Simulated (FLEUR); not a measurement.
# Collinear magnetic orders of 1 ML V on Re(0001), fcc site, 4 substrate layers with FLEUR

Wanted: the moments of 1 ML V on Re(0001), fcc site, 4 substrate layers and the energy of each order that was tried.

Method: PBE; all-electron FLAPW film, Dirac cores, scalar-relativistic bands, in FLEUR MaX-R8.1.

### 1. Starting point

The cell holds 5 atoms: 4 Re and 1 V. Cell: a = 2.761 Å, b = 2.761 Å, c = 22.892 Å, α = 90.0°, β = 90.0°, γ = 120.0°. Pseudomorphic film on a typed substrate lattice, hard-sphere layer spacings, unrelaxed. Vacuum lies along c.

Coordinates:

```xyz
5
Lattice="2.7608 0.0000 0.0000 -1.3804 2.3909 0.0000 0.0000 0.0000 22.8918" Properties=species:S:1:pos:R:3
Re    0.0000    0.0000    7.0000
Re    1.3804    0.7970    9.2291
Re    0.0000    0.0000   11.4582
Re    1.3804    0.7970   13.6873
V     0.0000    1.5939   15.8918
```

### 2. Run 1 (ferro +++++)

The parallel start is the test of whether parallel moments hold.

inpgen writes inp.xml from crystal.txt; cutoffs, mixing, functional, smearing and local orbitals are then set in the file. The k list default-1 (kpts.xml, not shown) is a Γ-centred 12×12×1 mesh; where the ranks do not divide the number of points, some are split in two of half the weight. The seed on Re dies away in this run, so the pattern is judged on the other seeded atoms.

The input, inp.xml:

```
<?xml version="1.0" encoding="UTF-8" standalone="no"?>
<fleurInput fleurInputVersion="0.39">
   <comment>
      VRe4
   </comment>
   <calculationSetup>
      <cutoffs Kmax="3.6" Gmax="10.8" GmaxXC="10.8" numbands="0"/>
      <scfLoop itmax="120" minDistance="0.00002" maxIterBroyd="15" imix="Anderson" alpha="0.03" precondParam="0.0" spinf="2.0" sdNocoIR="T"/>
      <coreElectrons ctail="T" frcor="F" kcrel="0" coretail_lmax="0"/>
      <xcFunctional name="pbe" relativisticCorrections="F"/>
      <magnetism jspins="2"/>
      <soc l_soc="F" theta="0.0" phi="0.0" spav="F"/>
      <expertModes spex="0" secvar="F"/>
      <geometryOptimization l_f="F" forcealpha="1.0" forcemix="BFGS" epsdisp="0.00001" epsforce="0.00001"/>
      <ldaU l_linMix="F" mixParam="0.05" spinf="1.0"/>
   </calculationSetup>
   <cell>
      <bzIntegration valenceElectrons="73.0" mode="hist" fermiSmearingEnergy="0.00110248">
         <kPointListSelection listName="default-1"/>
         <xi:include xmlns:xi="http://www.w3.org/2001/XInclude" href="kpts.xml"> </xi:include>
      </bzIntegration>
      <xi:include xmlns:xi="http://www.w3.org/2001/XInclude" href="sym.xml"> </xi:include>
      <filmLattice scale="1.0" dVac="22.48" dTilda="24.98">
         <bravaisMatrixFilm>
            <row-1>    5.2171559559627658    -0.0000000165162063</row-1>
            <row-2>   -2.6085779636761557     4.5181896016222423</row-2>
         </bravaisMatrixFilm>
         <vacuumEnergyParameters vacuum="1" spinUp="-.25" spinDown="-.25"/>
         <vacuumEnergyParameters vacuum="2" spinUp="-.25" spinDown="-.25"/>
      </filmLattice>
   </cell>
   <atomSpecies>
      <species name="Rhenium (R1.000" element="Re" atomicNumber="75">
         <mtSphere radius="2.44" gridPoints="807" logIncrement="0.016"/>
         <atomicCutoffs lmax="10" lnonsphr="8"/>
         <electronConfig flipSpins="F">
            <coreConfig>(1s1/2) (2s1/2) (2p1/2) (2p3/2) (3s1/2) (3p1/2) (3p3/2) (4s1/2) (3d3/2) (3d5/2) (4p1/2) (4p3/2) (4d3/2) (4d5/2) (4f5/2) (4f7/2)</coreConfig>
            <valenceConfig>(5s1/2) (5p1/2) (5p3/2) (6s1/2) (5d3/2) (5d5/2)</valenceConfig>
            <stateOccupation state="(5d3/2)" spinUp="1.0" spinDown="1.0"/>
            <stateOccupation state="(5d5/2)" spinUp="2.0" spinDown="1.0"/>
         </electronConfig>
         <energyParameters s="6" p="6" d="5" f="5"/>
         <lo type="SCLO" l="0" n="5" eDeriv="0"/>
         <lo type="SCLO" l="1" n="5" eDeriv="0"/>
      </species>
      <species name="Vanadium (1.501" element="V" atomicNumber="23">
         <mtSphere radius="2.44" gridPoints="807" logIncrement="0.015"/>
         <atomicCutoffs lmax="10" lnonsphr="8"/>
         <electronConfig flipSpins="F">
            <coreConfig>(1s1/2) (2s1/2) (2p1/2) (2p3/2)</coreConfig>
            <valenceConfig>(3s1/2) (3p1/2) (3p3/2) (4s1/2) (3d3/2) (3d5/2)</valenceConfig>
            <stateOccupation state="(3d3/2)" spinUp="0.6" spinDown="0.6"/>
            <stateOccupation state="(3d5/2)" spinUp="1.6505" spinDown="0.1495"/>
         </electronConfig>
         <energyParameters s="4" p="4" d="3" f="4"/>
         <lo type="SCLO" l="0" n="3" eDeriv="0"/>
         <lo type="SCLO" l="1" n="3" eDeriv="0"/>
      </species>
   </atomSpecies>
   <atomGroups>
      <atomGroup species="Rhenium (R1.000">
         <filmPos label="                   1">.0000000000 .0000000000 -8.4015555539</filmPos>
         <force calculate="T" relaxXYZ="TTT"/>
      </atomGroup>
      <atomGroup species="Rhenium (R1.000">
         <filmPos label="                   2">-1.000/3.000 1.000/3.000 -4.1891842930</filmPos>
         <force calculate="T" relaxXYZ="TTT"/>
      </atomGroup>
      <atomGroup species="Rhenium (R1.000">
         <filmPos label="                   3">.0000000000 .0000000000 .0232302271</filmPos>
         <force calculate="T" relaxXYZ="TTT"/>
      </atomGroup>
      <atomGroup species="Rhenium (R1.000">
         <filmPos label="                   4">-1.000/3.000 1.000/3.000 4.2356014880</filmPos>
         <force calculate="T" relaxXYZ="TTT"/>
      </atomGroup>
      <atomGroup species="Vanadium (1.501">
         <filmPos label="                   5">1.000/3.000 -1.000/3.000 8.4015555539</filmPos>
         <force calculate="T" relaxXYZ="TTT"/>
      </atomGroup>
   </atomGroups>
   <output dos="F" band="F" slice="F">
      <bandDOS minEnergy="-.5*Htr" maxEnergy="0.5*Htr" sigma="0.015" storeEVData="T"/>
      <plotting iplot="0" polar="F">
         <plot TwoD="T" vec1="  1.0  0.0  0.0" vec2="  0.0  1.0  0.0" vec3="  0.0  0.0  1.0" zero="  0.0  0.0 -0.5" file="plot"/>
      </plotting>
      <moessbauerParams electricFieldGradient="F" isomerShift="F" coreHyperfine="F" valenceHyperfine="F"/>
   </output>
</fleurInput>
```

The input, crystal.txt:

```
VRe4
&input film=T cartesian=F /
2.76080003766  -0.00000000874  0.00000000000
-1.38040001126  2.39092297175  0.00000000000
0.00000000000  0.00000000000  1.00000000000
1.8897261246
1.0 1.0 1.0

5
75 0.00000000000  0.00000000000  -8.40155555391 : 1.000
75 0.66666666667  0.33333333333  -4.18918429302 : 1.000
75 0.00000000000  0.00000000000  0.02323022713 : 1.000
75 0.66666666667  0.33333333333  4.23560148802 : 1.000
23 0.33333333333  0.66666666667  8.40155555391 : 1.501

&kpt div1=12 div2=12 div3=1 gamma=T /
```

Run with:

```
$ OMP_NUM_THREADS=1 inpgen -f crystal.txt > inpgen.log  # inp.xml is then edited as shown
$ OMP_NUM_THREADS=1 mpirun -n 4 fleur_MPI > fleur.log
```

What it wrote:

```text
Welcome to FLEUR        (www.flapw.de)
      MaX-Release 8.1          (www.max-centre.eu)

 ========== k-point set info ==========
 Selected k-point list: default-1
 k-point list type: mesh
 0 x 0 x 0
 Number of k points: 20

 ------------Calculation Setup---------------------------
 Number of MPI-tasks      :            4
 Number of PE/node        :            4
 Number of OMP-threads    :            1
 k-points in parallel     :            4
 pe's per k-point         :            1
 No of k-point loops      :            5
 Eigenvalue solver        :       lapack
 Number of basis functions:          507
 Approximate size of matrices (H+S) per k-point:         0.008 GB
 --------------------------------------------------------
 Iteration:     1   Distance:      21.34056824 me/bohr^3
 Iteration:     2   Distance:      14.96462887 me/bohr^3
 Iteration:     3   Distance:      27.37903473 me/bohr^3
 Iteration:     4   Distance:      12.80141718 me/bohr^3
 Iteration:     5   Distance:      10.86120812 me/bohr^3
 Iteration:     6   Distance:       8.67533448 me/bohr^3
 Iteration:     7   Distance:      12.23727676 me/bohr^3
 Iteration:     8   Distance:       8.54422224 me/bohr^3
 Iteration:     9   Distance:       8.46320245 me/bohr^3
 Iteration:    10   Distance:       3.55737111 me/bohr^3
[... 45 iterations left out ...]
 Iteration:    56   Distance:       0.00013678 me/bohr^3
 Iteration:    57   Distance:       0.00005193 me/bohr^3
 Iteration:    58   Distance:       0.00005161 me/bohr^3
 Iteration:    59   Distance:       0.00005110 me/bohr^3
 Iteration:    60   Distance:       0.00005068 me/bohr^3
 Iteration:    61   Distance:       0.00004589 me/bohr^3
 Iteration:    62   Distance:       0.00004354 me/bohr^3
 Iteration:    63   Distance:       0.00005356 me/bohr^3
 Iteration:    64   Distance:       0.00003465 me/bohr^3
 Iteration:    65   Distance:       0.00001011 me/bohr^3

 ********************************************************************
 Run finished successfully
 Stop message:
   all done
 ********************************************************************

--- out.xml (last complete iteration) ---
<iteration numberForCurrentRun="   65" overallNumber="   65">
         [... left out ...]
         <bandgap value="0.0314579071" units="eV"/>
         <sumValenceSingleParticleEnergies value="-88.5360949855" units="Htr"/>
         <FermiEnergy value="-0.1599489358" units="Htr"/>
         <valenceDensity>
            <mtCharges spin="1">
               <mtCharge atomType="1" total="6.4416853" s="1.2152904" p="3.1219427" d="2.0762314" f="0.0222378"/>
               <mtCharge atomType="2" total="6.5230241" s="1.2134998" p="3.1678862" d="2.1022830" f="0.0307672"/>
               <mtCharge atomType="3" total="6.5275234" s="1.2157784" p="3.1690590" d="2.1018128" f="0.0325457"/>
               <mtCharge atomType="4" total="6.5089062" s="1.2171115" p="3.1618836" d="2.0960092" f="0.0263036"/>
               <mtCharge atomType="5" total="6.3919201" s="1.1826184" p="3.1580853" d="2.0340182" f="0.0134769"/>
            </mtCharges>
            <mtCharges spin="2">
               <mtCharge atomType="1" total="6.4371804" s="1.2152224" p="3.1215574" d="2.0721745" f="0.0222361"/>
               <mtCharge atomType="2" total="6.5303272" s="1.2135303" p="3.1673032" d="2.1100903" f="0.0308270"/>
               <mtCharge atomType="3" total="6.5250690" s="1.2150265" p="3.1670470" d="2.1020988" f="0.0325212"/>
               <mtCharge atomType="4" total="6.5172017" s="1.2193022" p="3.1553447" d="2.1104584" f="0.0253095"/>
               <mtCharge atomType="5" total="5.2711210" s="1.1671821" p="3.0935752" d="0.9979052" f="0.0097994"/>
            </mtCharges>
            <spinDependentCharge spin="1" total="37.2110489" interstitial="4.6420169" mtSpheres="32.3930590" vacuum1="0.0957852" vacuum2="0.0801879"/>
            <spinDependentCharge spin="2" total="35.7889513" interstitial="4.3911895" mtSpheres="31.2808993" vacuum1="0.0356115" vacuum2="0.0812511"/>
            <totalCharge value="73.0000002085"/>
         </valenceDensity>
         [... left out ...]
         <allElectronCharges>
            <spinDependentCharge spin="1" total="162.2110488" interstitial="4.6498059" mtSpheres="157.3852526" vacuum1="0.0957852" vacuum2="0.0802052"/>
            <spinDependentCharge spin="2" total="160.7889512" interstitial="4.3989786" mtSpheres="156.2730928" vacuum1="0.0356115" vacuum2="0.0812683"/>
            <totalCharge value="322.9999999581"/>
         </allElectronCharges>
         <magneticMomentsInMTSpheres units="muBohr">
            <globalMagMoment atomType="1" vec="0.00000   0.00000   0.00450"/>
            <localMagMoment atomType="1" vec="0.00000   0.00000   0.00450"/>
            <globalMagMoment atomType="2" vec="0.00000   0.00000  -0.00730"/>
            <localMagMoment atomType="2" vec="0.00000   0.00000  -0.00730"/>
            <globalMagMoment atomType="3" vec="0.00000   0.00000   0.00245"/>
            <localMagMoment atomType="3" vec="0.00000   0.00000   0.00245"/>
            <globalMagMoment atomType="4" vec="0.00000   0.00000  -0.00829"/>
            <localMagMoment atomType="4" vec="0.00000   0.00000  -0.00829"/>
            <globalMagMoment atomType="5" vec="0.00000   0.00000   1.12080"/>
            <localMagMoment atomType="5" vec="0.00000   0.00000   1.12080"/>
         </magneticMomentsInMTSpheres>
         <moessbauerParams unitsHFF="kG" unitsIS="e/bohr^3" unitsEFG="Htr/bohr^2">
         </moessbauerParams>
         <totalEnergy value="   -67821.3522018278" units="Htr">
            <sumOfEigenvalues value="   -41705.8344864903">
               <coreElectrons value="-41617.2983915047"/>
               <valenceElectrons value="-88.5360949855"/>
            </sumOfEigenvalues>
            <densityCoulombPotentialIntegral value="-116497.2555488421"/>
            <densityEffectivePotentialIntegral value="-118300.2102208665"/>
            <chargeDenXCDenIntegral value="-1378.3449347500"/>
            <FockExchangeEnergyValence value="0.0000000000"/>
            <FockExchangeEnergyCore value="0.0000000000"/>
            <atomTypeDependentContributions atomType="1">
               <electronNucleiInteractionDifferentMTs value="20890.8363718342"/>
               <MadelungTerm value="-23.5444266270"/>
            </atomTypeDependentContributions>
            <atomTypeDependentContributions atomType="2">
               <electronNucleiInteractionDifferentMTs value="20894.1611106957"/>
               <MadelungTerm value="-20.3382072983"/>
            </atomTypeDependentContributions>
            <atomTypeDependentContributions atomType="3">
               <electronNucleiInteractionDifferentMTs value="20894.1262925466"/>
               <MadelungTerm value="-20.4380924955"/>
            </atomTypeDependentContributions>
            <atomTypeDependentContributions atomType="4">
               <electronNucleiInteractionDifferentMTs value="20893.6934406293"/>
               <MadelungTerm value="-20.8318807635"/>
            </atomTypeDependentContributions>
            <atomTypeDependentContributions atomType="5">
               <electronNucleiInteractionDifferentMTs value="1126.7775488596"/>
               <MadelungTerm value="-4.0078552834"/>
            </atomTypeDependentContributions>
            <tkbTimesEntropy value="0.0003549689"/>
            <freeEnergy value="-67821.3525567967"/>
            <extrapolationTo0K value="-67821.3523793122"/>
         </totalEnergy>
         <densityConvergence units="me/bohr^3">
            <chargeDensity spin="1" distance="0.0000058700"/>
            <chargeDensity spin="2" distance="0.0000074596"/>
            <overallChargeDensity distance="0.0000101097"/>
            <spinDensity distance="0.0000088319"/>
         </densityConvergence>
      </iteration>
```

The job ended after 5 min (4 MPI ranks of Arm Neoverse V1, shared host; peak memory 0.5 GiB; 20 min of CPU time).

Spin moment in the muffin-tin sphere by atom:

```csv
atom,spin moment in the muffin-tin sphere (μB)
Re1,0.00
Re2,-0.01
Re3,0.00
Re4,-0.01
V5,1.12
```

This step gave:

* free energy: -1845513.0201 eV
* program's band gap on this mesh (in a metal only a level spacing): 0.03146 eV
* magnetization: 1.422 μB
* final state: ferromagnetic

After 65 cycles the largest moment stands at 1.12 μB.

(Part 1 of 3 ends here.)

[Logs and program files are shortened in this print: banners, set-up blocks, solver, clock and traceback lines can be left out without a mark of their own.]

[Logs are printed without paths, hosts, clocks, repeated set-up lines and the standing remarks that a program may print on its own settings, such as how far it seeks lower states.]

[Hosts, paths, dates, database ids (printed as entryN), source tags and the programs' standing remarks are cut or masked in the printed files.]

[Where a cell is said to come from a database of computed structures, the database is the Materials Project.]
